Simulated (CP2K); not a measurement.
# Inner-shell spectrum of acetic anhydride

Where do the core excitations of acetic anhydride lie (C K edge), and which settings decide that?

Program: CP2K 2026.2. Level of theory: linear-response TDDFT with core-valence separation, all-electron GAPW. Results are calculated unless marked as measured.

### 1. Starting point

Bond lengths: C1–C2 1.502 Å, C2–O3 1.221 Å, C2–O4 1.358 Å, O4–C5 1.358 Å, C5–C6 1.502 Å, C5–O7 1.221 Å, C1–H8 1.093 Å, C1–H9 1.094 Å, C1–H10 1.093 Å, C6–H11 1.094 Å, C6–H12 1.093 Å, C6–H13 1.093 Å. Angles: C1–C2–O3 122.7°, C1–C2–O4 108.6°, O3–C2–O4 128.7°, C2–C1–H8 109.8°, C2–C1–H9 109.4°, C2–C1–H10 109.8°, H8–C1–H9 108.5°, H8–C1–H10 110.7°, H9–C1–H10 108.5°, C2–O4–C5 117.6°, O4–C5–C6 108.6°, O4–C5–O7 128.7°, C6–C5–O7 122.7°, C5–C6–H11 109.4°.

### 2. Geometry

The start structure is a rough guess, built from the bonding pattern.

Contents of run.inp:

```
&GLOBAL
  PROJECT mol
  RUN_TYPE GEO_OPT
  PRINT_LEVEL LOW
  PREFERRED_DIAG_LIBRARY SCALAPACK
&END GLOBAL
&MOTION
  &GEO_OPT
    OPTIMIZER BFGS
    MAX_ITER 60
    MAX_FORCE 6.0E-4
    MAX_DR 6.0E-3
    RMS_DR 3.0E-3
  &END GEO_OPT
&END MOTION
&FORCE_EVAL
  &DFT
    BASIS_SET_FILE_NAME BASIS_MOLOPT_UZH
    POTENTIAL_FILE_NAME POTENTIAL_UZH
    CHARGE 0
    &MGRID
      CUTOFF 320
      REL_CUTOFF 40
    &END MGRID
    &SCF
      EPS_SCF 1.0E-6
      MAX_SCF 60
    &END SCF
    &XC
      &XC_FUNCTIONAL PBE
      &END XC_FUNCTIONAL
    &END XC
  &END DFT
  &SUBSYS
    &CELL
      ABC 14 14 14
      PERIODIC XYZ
    &END CELL
    &TOPOLOGY
      &CENTER_COORDINATES
      &END CENTER_COORDINATES
    &END TOPOLOGY
    &COORD
      C    -2.292000    0.354200    0.331100
      C    -1.136800    0.134400   -0.603400
      O    -1.268200    0.088400   -1.816300
      O    -0.002800    0.007600    0.133100
      C     1.161000   -0.199200   -0.535600
      C     2.275000   -0.308800    0.465900
      O     1.343700   -0.290800   -1.739200
      H    -2.136600    1.272100    0.903800
      H    -3.213800    0.458300   -0.248600
      H    -2.397300   -0.504300    0.999400
      H     3.220300   -0.475800   -0.058700
      H     2.093400   -1.156200    1.131900
      H     2.354100    0.620200    1.036400
    &END COORD
    &KIND C
      BASIS_SET TZV2P-MOLOPT-PBE-GTH-q4
      POTENTIAL GTH-PBE-q4
    &END KIND
    &KIND O
      BASIS_SET TZV2P-MOLOPT-PBE-GTH-q6
      POTENTIAL GTH-PBE-q6
    &END KIND
    &KIND H
      BASIS_SET TZV2P-MOLOPT-PBE-GTH-q1
      POTENTIAL GTH-PBE-q1
    &END KIND
  &END SUBSYS
&END FORCE_EVAL
```

Started as:

```bash
$ OMP_NUM_THREADS=2 cp2k.psmp -i run.inp -o run.out
```

Numbers of over 12 decimals in the logs are rounded to 6 here.

The program printed:

```text
 [... set-up and first SCF ...]
    16 DIIS/Diag.  0.13E-05    1.4     0.00000083       -74.3990449102 -2.71E-12
  *** SCF run converged in    16 steps ***
  Electronic density on regular grids:        -40.0000000022       -0.0000000022
  Core density on regular grids:               39.9999999979       -0.0000000021
  Total charge density on r-space grids:       -0.0000000042
  Total charge density g-space grids:          -0.0000000042
  Overlap energy of the core charge distribution:               2.50049e-06
[...]
Total charge density on r-space grids:        0.0000000613
  Total charge density g-space grids:           0.0000000613
  Overlap energy of the core charge distribution:               2.69566e-06
  Self energy of the core charge distribution:               -186.389688
  Core Hamiltonian energy:                                     55.115935
  Hartree energy:                                              76.430702
  Exchange-correlation energy:                                -19.565843
  Total energy:                                               -74.408891
 ENERGY| Total FORCE_EVAL ( QS ) energy [hartree]            -74.408891
```

Elapsed: 6 min, on 2 threads of Arm Neoverse V2, shared host; peak memory 1.6 GiB.

The optimisation converged. Bond lengths (Å): C1–C2 1.506, C2–O3 1.205, C2–O4 1.419, O4–C5 1.418, C5–C6 1.508, C5–O7 1.205, C–H 1.093 to 1.098.

### 3. C K edge, PBEh(45%), aug-cc-pVDZ

One atom of each bonding pattern is excited: C1 (bonded to C and 3 H), counted 2 times and C2 (bonded to C and 2 O), counted 2 times.

Contents of run.inp:

```
&GLOBAL
  PROJECT mol
  RUN_TYPE ENERGY
  PRINT_LEVEL LOW
  PREFERRED_DIAG_LIBRARY SCALAPACK
&END GLOBAL
&FORCE_EVAL
  &DFT
    BASIS_SET_FILE_NAME EMSL_BASIS_SETS
    POTENTIAL_FILE_NAME POTENTIAL
    AUTO_BASIS RI_XAS MEDIUM
    CHARGE 0
    &MGRID
      CUTOFF 300
      REL_CUTOFF 50
      NGRIDS 5
    &END MGRID
    &QS
      METHOD GAPW
    &END QS
    &POISSON
      PERIODIC NONE
      PSOLVER WAVELET
    &END POISSON
    &SCF
      SCF_GUESS ATOMIC
      EPS_SCF 1.0E-07
      MAX_SCF 60
    &END SCF
    &XC
      &XC_FUNCTIONAL
        &HYB_GGA_XC_PBEH
          _BETA 0.45
        &END HYB_GGA_XC_PBEH
      &END XC_FUNCTIONAL
      &HF
        FRACTION 0.45
        &MEMORY
          MAX_MEMORY 6000
        &END MEMORY
      &END HF
    &END XC
    &XAS_TDP
      &DONOR_STATES
        DEFINE_EXCITED BY_INDEX
        ATOM_LIST 1 2
        STATE_TYPES 1s 1s
        N_SEARCH 7
        LOCALIZE
      &END DONOR_STATES
      TAMM_DANCOFF T
      N_EXCITED 30
      GRID C 150 200
      &KERNEL
        RI_REGION 3
        &XC_FUNCTIONAL
          &HYB_GGA_XC_PBEH
            _BETA 0.45
          &END HYB_GGA_XC_PBEH
        &END XC_FUNCTIONAL
        &EXACT_EXCHANGE
          FRACTION 0.45
        &END EXACT_EXCHANGE
      &END KERNEL
    &END XAS_TDP
    &LOCALIZE
    &END LOCALIZE
  &END DFT
  &SUBSYS
    &CELL
      ABC 15 15 15
      PERIODIC NONE
    &END CELL
    &TOPOLOGY
      &CENTER_COORDINATES
      &END CENTER_COORDINATES
    &END TOPOLOGY
    &COORD
      C    -2.333237    0.359606    0.328234
      C    -1.217759    0.124461   -0.655513
      O    -1.318488    0.067523   -1.854979
      O    -0.006084   -0.020484    0.068115
      C     1.242625   -0.213090   -0.574714
      C     2.315900   -0.306919    0.480400
      O     1.397879   -0.282840   -1.767566
      H    -2.128955    1.261907    0.919832
      H    -3.272811    0.473572   -0.219142
      H    -2.404266   -0.480834    1.031282
      H     3.282703   -0.471246   -0.003538
      H     2.097395   -1.129119    1.174781
      H     2.345098    0.617462    1.072807
    &END COORD
    &KIND C
      BASIS_SET aug-cc-pVDZ
      POTENTIAL ALL
    &END KIND
    &KIND O
      BASIS_SET aug-cc-pVDZ
      POTENTIAL ALL
    &END KIND
    &KIND H
      BASIS_SET aug-cc-pVDZ
      POTENTIAL ALL
    &END KIND
  &END SUBSYS
&END FORCE_EVAL
```

The program printed:

```text
[banner, memory and clock lines left out]
 [... set-up lines ...]
 [... banner ...]
 TOTAL NUMBERS AND MAXIMUM NUMBERS
  Total number of            - Atomic kinds:                                   3
                             - Atoms:                                         13
                             - Shell sets:                                    86
                             - Shells:                                        93
                             - Primitive Cartesian functions:                161
                             - Cartesian basis functions:                    229
                             - Spherical basis functions:                    215
  Maximum angular momentum of the orbital basis functions:                     2
 SCF PARAMETERS         Density guess:                                    ATOMIC
                        max_scf:                                              60
                        max_scf_history:                                       0
                        max_diis:                                              4
                        eps_scf:                                        1.00E-07
                        eps_scf_history:                                0.00E+00
                        eps_diis:                                       1.00E-01
                        eps_eigval:                                     1.00E-05
                        level_shift [a.u.]:                             0.000000
                        Mixing method:                           DIRECT_P_MIXING
                        No outer SCF
 Extrapolation method: initial_guess
 Number of electrons:                                                         54
 Number of occupied orbitals:                                                 27
 Number of molecular orbitals:                                                27
 Number of orbital functions:                                                215
 Number of independent orbital functions:                                    215
 SCF WAVEFUNCTION OPTIMIZATION
  Step     Update method      Time    Convergence         Total energy    Change
     1 P_Mix/Diag. 0.40E+00   17.9     0.40279539      -382.9041104750 -3.83E+02
     2 P_Mix/Diag. 0.40E+00    4.1     0.26323010      -382.0602985685  8.44E-01
     3 P_Mix/Diag. 0.40E+00    4.1     0.17341980      -381.6965254117  3.64E-01
     4 P_Mix/Diag. 0.40E+00    4.1     0.11175024      -381.5329503400  1.64E-01
     5 P_Mix/Diag. 0.40E+00    4.1     0.07173152      -381.4551490329  7.78E-02
     6 DIIS/Diag.  0.51E-02    4.1     0.05102992      -381.4160314429  3.91E-02
     7 DIIS/Diag.  0.20E-02    4.1     0.00131775      -381.3687148459  4.73E-02
     8 DIIS/Diag.  0.97E-03    4.1     0.00111538      -381.3687236263 -8.78E-06
     9 DIIS/Diag.  0.14E-02    4.1     0.00044859      -381.3687243945 -7.68E-07
    10 DIIS/Diag.  0.23E-03    4.1     0.00012980      -381.3687253010 -9.06E-07
    11 DIIS/Diag.  0.85E-04    4.1     0.00004753      -381.3687253703 -6.93E-08
    12 DIIS/Diag.  0.42E-04    4.1     0.00001573      -381.3687253741 -3.81E-09
    13 DIIS/Diag.  0.20E-04    4.1     0.00000736      -381.3687253745 -4.01E-10
    14 DIIS/Diag.  0.20E-05    4.1     0.00000129      -381.3687253747 -1.99E-10
    15 DIIS/Diag.  0.16E-05    4.1     0.00000059      -381.3687253747 -3.64E-12
    16 DIIS/Diag.  0.53E-06    4.1     0.00000018      -381.3687253747 -6.82E-13
    17 DIIS/Diag.  0.22E-06    4.1     0.00000012      -381.3687253747 -2.27E-13
    18 DIIS/Diag.  0.12E-06    4.1     0.00000003      -381.3687253747  5.68E-14
  *** SCF run converged in    18 steps ***
  Electronic density on regular grids:        -40.9981934860       13.0018065140
  Core density on regular grids:               54.0000000000       -0.0000000000
  Hard and soft densities (Lebedev):         -254.7979473386     -241.7961400520
  Total Rho_soft + Rho1_hard - Rho1_soft      -54.0000007726
  Total charge density (r-space):              -0.0000007726
  Total Rho_soft + Rho0_soft (g-space):        -0.0000008732
  Overlap energy of the core charge distribution:               8.96112e-06
  Self energy of the core charge distribution:               -343.644191
  Core Hamiltonian energy:                                    -46.069353
  Hartree energy:                                             114.356629
  Exchange-correlation energy:                                -11.921134
  Hartree-Fock Exchange energy:                               -21.357300
  GAPW| Exc from hard and soft atomic rho1:                   -15.946208
  GAPW| local Eh = 1 center integrals:                        -56.787177
  Total energy:                                              -381.368725
  !===========================================================================!
  !                              XAS TDP                                      !
  !    Starting TDDFPT driven X-rays absorption spectroscopy calculations     !
  !===========================================================================!
  # Create and initialize the XAS_TDP environment
 LOCALIZE| The spread relative to a set of orbitals is computed
 LOCALIZE| Orbitals to be localized: Those with index between          1 and        7
 LOCALIZE| Spread defined by the Berry phase operator
 LOCALIZE| Optimal unitary transformation generated by Jacobi algorithm
  XAS_TDP| Reference calculation: Restricted Closed-Shell Kohn-Sham
  XAS_TDP| Tamm-Dancoff Approximation (TDA): On
  XAS_TDP| Transition Dipole Representation: VELOCITY
  XAS_TDP| EPS_PGF_XAS: 1.0E-05 (= EPS_PGF_ORB)
  XAS_TDP| EPS_FILTER: 1.0E-10
  XAS_TDP| Radial Grid(s) Info: Kind,  na,  nr
                                   C, 150, 200
  XAS_TDP| RI Region's Radius:  3.00 Ang
  XAS_TDP| XC Kernel Functional(s) used for the kernel:
 [... set-up lines ...]
  XAS_TDP| Exact Exchange Kernel: Yes
  EXACT_EXCHANGE| Scale: 0.450
  EXACT_EXCHANGE| Potential : Coulomb
  EXACT_EXCHANGE| EPS_SCREENING: 1.0E-08
  XAS_TDP| Overlap matrix occupation:  1.00
  # Localizing core orbitals for better identification
    Spread Functional     sum_in -w_i ln(|z_in|^2)    sum_in w_i(1-|z_in|^2)
                          sum_in w_i(1-|z_in|^2)/n
    Initial Spread (Berry) :                 5.2792941254        5.0181207364
                                             0.7168743909
    Localization by iterative Jacobi rotation
    Localization  for spin   1 converged in      2 iterations
    Spread Functional     sum_in -w_i ln(|z_in|^2)    sum_in w_i(1-|z_in|^2)
                          sum_in w_i(1-|z_in|^2)/n
    Total Spread (Berry) :                   0.5541178146        0.5537304786
                                             0.0791043541
  # Diagonalize localized MOs wrt the KS matrix in the subspace of each excited
    atom for better donor state identification.
  # Assign the relevant subset of the    7  lowest energy MOs to excited atoms
                    Associated    Associated        Distance to   MO spread (Ang^2)
  Spin  MO index    atom index     atom kind    MO center (Ang)   -w_i ln(|z_ij|^2)
     1         5             2             C          1.126E-04           2.754E-02
     1         7             1             C          1.799E-05           2.757E-02
  # Integrating the xc kernel on the atomic grids ...
      Excited atom, natoms in RI_REGION:
                 1                    7
                 2                    9
  # Computing the RI 3-center Coulomb integrals ...
  # Computing the RI 3-center Exchange integrals for batch    1(/   1) of 2 atoms of kind: C
  # Start of calculations for donor state of type 1s for atom   1 of kind C
    The following localized MO(s) have been associated with the donor state(s)
    based on the overlap with the components of a minimal STO basis:
                                             Spin   MO index     overlap(sum)
                                                1          7          0.99113
    The next best overlap for spin 1 is 0.00000 for MO with index    1
    Mulliken population analysis retricted to the associated MO(s) yields:
                                                  Spin  MO index     charge
                                                     1         7      0.991
    Calculations done:
    First singlet XAS excitation energy (eV):                283.299845
  # Start of calculations for donor state of type 1s for atom   2 of kind C
    The following localized MO(s) have been associated with the donor state(s)
    based on the overlap with the components of a minimal STO basis:
                                             Spin   MO index     overlap(sum)
                                                1          5          0.99833
    The next best overlap for spin 1 is 0.00000 for MO with index    1
    Mulliken population analysis retricted to the associated MO(s) yields:
                                                  Spin  MO index     charge
                                                     1         5      0.999
    Calculations done:
    First singlet XAS excitation energy (eV):                283.505328
  !===========================================================================!
  !     End of TDDFPT driven X-rays absorption spectroscopy calculations      !
  !===========================================================================!
 ENERGY| Total FORCE_EVAL ( QS ) energy [hartree]           -381.368725
```

Run time: 98 s. Hardware: 2 threads; peak memory 2.7 GiB; 2.8 min of CPU time.

215 basis functions. The leading line of an atom is its first one with 35 % of the strongest within 2.5 eV of its lowest line over the strength cut. The first lines with a strength over 0.0015, states within 0.01 eV together:

| atom | energy (eV) | states | strength, one atom |
| --- | --- | --- | --- |
| C1 (bonded to C and 3 H), 2 alike | 284.20 | 1 | 0.0049 |
|  | 285.04 | 1 | 0.0204 |
|  | 285.13 | 1 | 0.0228 |
|  | 285.65 | 1 | 0.0023 |
|  | 285.93 | 1 | 0.0043 |
|  | 286.37 | 1 | 0.0167 |
|  | 286.57 | 1 | 0.0036 |
| C2 (bonded to C and 2 O), 2 alike | 283.50 | 1 | 0.0750 |
|  | 288.25 | 1 | 0.0053 |
|  | 288.55 | 1 | 0.0016 |
|  | 289.24 | 1 | 0.0334 |
|  | 289.32 | 1 | 0.0038 |
|  | 289.74 | 1 | 0.0055 |
|  | 290.04 | 1 | 0.0080 |

On this uncorrected scale the thresholds (GW2X ionisation energy less its shift, from the run below) lie at C1 286.6 and C2 290.3 eV; lines above them are discretised continuum.

Broadened with Gaussians of full width 0.5 eV, alike atoms added (oscillator strength per eV; rows of zeros left out):

| E (eV) | sum | C1 | C2 |
| --- | --- | --- | --- |
| 282.75 | 0.001 | 0.000 | 0.001 |
| 283.00 | 0.017 | 0.001 | 0.017 |
| 283.25 | 0.139 | 0.002 | 0.137 |
| 283.50 | 0.283 | 0.001 | 0.282 |
| 283.75 | 0.147 | 0.002 | 0.145 |
| 284.00 | 0.030 | 0.012 | 0.019 |
| 284.25 | 0.019 | 0.018 | 0.001 |
| 284.50 | 0.011 | 0.011 | 0.000 |
| 284.75 | 0.048 | 0.048 | 0.000 |
| 285.00 | 0.147 | 0.147 | 0.000 |
| 285.25 | 0.121 | 0.121 | 0.000 |
| 285.50 | 0.037 | 0.037 | 0.000 |
| 285.75 | 0.027 | 0.027 | 0.000 |
| 286.00 | 0.035 | 0.035 | 0.000 |
| 286.25 | 0.063 | 0.063 | 0.000 |
| 286.50 | 0.070 | 0.070 | 0.000 |
| 286.75 | 0.049 | 0.049 | 0.000 |
| 287.00 | 0.054 | 0.054 | 0.000 |
| 287.25 | 0.054 | 0.054 | 0.000 |
| 287.50 | 0.077 | 0.077 | 0.000 |
| 287.75 | 0.092 | 0.091 | 0.001 |
| 288.00 | 0.081 | 0.071 | 0.010 |
| 288.25 | 0.049 | 0.027 | 0.022 |
| 288.50 | 0.027 | 0.012 | 0.016 |
| 288.75 | 0.025 | 0.010 | 0.014 |
| 289.00 | 0.079 | 0.007 | 0.072 |
| 289.25 | 0.147 | 0.007 | 0.140 |
| 289.50 | 0.093 | 0.011 | 0.081 |
| 289.75 | 0.060 | 0.018 | 0.042 |
| 290.00 | 0.061 | 0.014 | 0.046 |
| 290.25 | 0.049 | 0.009 | 0.040 |
| 290.50 | 0.042 | 0.011 | 0.031 |
| 290.75 | 0.048 | 0.009 | 0.039 |
| 291.00 | 0.035 | 0.007 | 0.027 |

[end of part 1 of 2]

[Banner, clock and machine lines of the logs are left out without a mark of their own.]

[Logs are printed without paths, hosts, clocks, repeated set-up lines and the standing remarks that a program may print on its own settings, such as how far it seeks lower states.]

[Hosts, paths, dates, database ids (printed as entryN), source tags and the programs' standing remarks are cut or masked in the printed files.]
